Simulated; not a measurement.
In doubt: the program warns that the response may not be converged on this k-mesh (in some of the runs), which bears on dielectric and field responses.

System: GeH6CBr3N (CH3NH3GeBr3).

The structure was built from a prototype and need not be the compound's stable phase.

```xyz
12
Lattice="5.5468 0.3703 0.0049 0.3703 5.6450 -0.0468 0.0049 -0.0468 5.5496" Properties=species:S:1:pos:R:3 pbc="T T T"
C     5.4956    5.4429    5.5242
N     0.4989    0.6243   -0.0164
H     6.0876    4.5189    5.5241
H     1.4750    6.1994    4.6331
H     4.4796   -0.1682    4.6835
H    -0.0325    1.5162   -0.0209
H     4.5111   -0.0971    0.9328
H     1.4954    6.2712    0.7718
Ge    3.0330    3.0518    2.6404
Br    3.0548    2.8703    0.0850
Br    2.4224   -0.0243    2.7590
Br   -0.0082    2.6127    2.7736
```

The structure was relaxed with PBEsol-D3(BJ). The runs that relaxed it are not among those shown.

Gaps computed with an electronic-structure code without a self-energy: PBEsol 1.03 eV, PBEsol+SOC 0.99 eV, HSE06 1.66 eV and HSE06+SOC 1.75 eV. The mean ε∞ by PBEsol perturbation theory is 5.63.

**Question.** What gap should G0W0 on PBEsol give (4×4×4 mesh, 582 empty bands, screening to 130 eV, PAW set soft_1 files)?

About 1.90 eV: on its mesh the run moves the gap from 1.03 eV by +0.86 eV. Among the scalar-relativistic levels given, HSE06 is nearest (−0.24 eV). One-shot corrections scale roughly with one over ε∞, here 0.18. Spin-orbit coupling is not in that value; its −0.04 eV at the PBEsol level would bring it to about 1.85 eV. Bands and cutoff are finite, so the gap is not at the basis limit. The miss can reach some tenths of an eV and take either sign; the mesh is an error of its own. The many-body steps are scalar-relativistic: spin-orbit coupling is not in them.

Measured cost of this study's runs, whether or not they are used above (GeH6CBr3N, 12 atoms, cutoff 420 eV), all on 1 × NVIDIA H100 80GB HBM3 (shared by up to 6 runs) with 2 threads of AMD EPYC 7R13 (Zen 3), shared host:

| run | level | k-mesh | empty bands | screening cutoff | frequencies | wall time |
| --- | --- | --- | --- | --- | --- | --- |
| SCF and bands | PBEsol | 4×4×4 | – | – | – | 11 s |
| G0W0 | PBEsol | 4×4×4 | 582 | 130 eV | contour deformation | 2 min |
| SCF and bands | HSE06 | 4×4×4 | – | – | – | 50 s |
| SCF and bands | PBEsol, spin-orbit | 4×4×4 | – | – | – | 12 s |
| dielectric response | PBEsol | 4×4×4 | – | – | – | 2.2 min |
| SCF and bands | HSE06, spin-orbit | 2×2×2 | – | – | – | 32 s |

[Paths, hosts, dates, memory and timing lines, banners, echoed tables and standing remarks are left out of the program output.]

[Logs are printed without paths, hosts, clocks, repeated set-up lines and the standing remarks that a program may print on its own settings, such as how far it seeks lower states.]

[Runs of the session that timed out or met a known fault of the program may be left out.]

[Cells called generated may have been cut or substituted from an entry of the Crystallography Open Database or the Materials Project.]

[Hosts, paths, dates, database ids (printed as entryN), source tags and the programs' standing remarks are cut or masked in the printed files.]
